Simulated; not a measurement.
# Gate voltage at the highest density: 1T-HfS2 monolayer

A layer charged from one gate needs a voltage that grows with the carrier density; the slope is e over the total capacitance.

Set-up. Plane waves with PAW datasets (the program's set soft_2), PBE-D3(BJ); isolated slab, charged sheet 4.5 Å from the outer atoms behind model barriers, atoms held, Fermi-Dirac smearing of 0.05 eV. The voltage is that of the gate against the layer's Fermi level, from the uncharged case, which has a gap of 1.21 eV.

| run | added electrons (10¹³ per cm²) | gate voltage (V) |
| --- | --- | --- |
| run 1 | −1.00 | −1.23 |
| run 2 | −2.00 | −1.94 |
| run 3 | −4.00 | −3.34 |
| run 4 | −7.00 | −5.42 |
| run 5 | −11.00 | ? |

Q: Estimate the withheld value from the rows shown.

A least-squares line through the 4 rows shown has slope 0.6979 and intercept −0.5398; no row lies more than 0.01 V off it. The capacitance is 1.602/0.6979 = 2.30 µF/cm², against 1.97 µF/cm² for plates 4.5 Å apart in vacuum; it is the larger, as where the added charge has its centre outside the outer atoms (not examined here). The intercept is mostly the shift of the Fermi level from inside the gap to the band edge. At −11.00 it gives 0.6979 × (−11.00) + (−0.5398) = −8.22 V, beyond the rows fitted. Rounding and scatter of the rows alone allow about ±0.022 V there.

The run itself gives −8.15 V: a miss of +0.07 V, or 0.9 % of the value. The capacitance rises a little towards the highest density.

**Limits.** The gates are model sheets, not atoms, and low densities sample few k-points. Spin-orbit coupling is left out, which changes the bands of elements this heavy.

Measured cost of this study's runs, whether or not they are used above (PBE-D3(BJ), HfS2, 3 atoms, cutoff 420 eV), all on 4 threads of Arm Neoverse V1, shared host:

| run | charge | k-mesh | wall time |
| --- | --- | --- | --- |
| cell relaxation | 0 | 12×12×1 | 25 s |
| SCF, bands and DOS | 0 | 36×36×1 | 56 s |
| SCF | +0.011335 | 36×36×1 | 70 s |
| SCF | +0.02267 | 36×36×1 | 63 s |
| SCF | +0.045339 | 36×36×1 | 62 s |
| SCF | +0.079343 | 36×36×1 | 62 s |
| SCF | +0.124683 | 36×36×1 | 60 s |
| SCF, bands and DOS | -0.02267 | 36×36×1 | 66 s |
| SCF, bands and DOS | -0.068009 | 36×36×1 | 72 s |
| relaxation of atoms | -0.068009 | 18×18×1 | 39 s |
| relaxation of atoms | -0.02267 | 18×18×1 | 32 s |
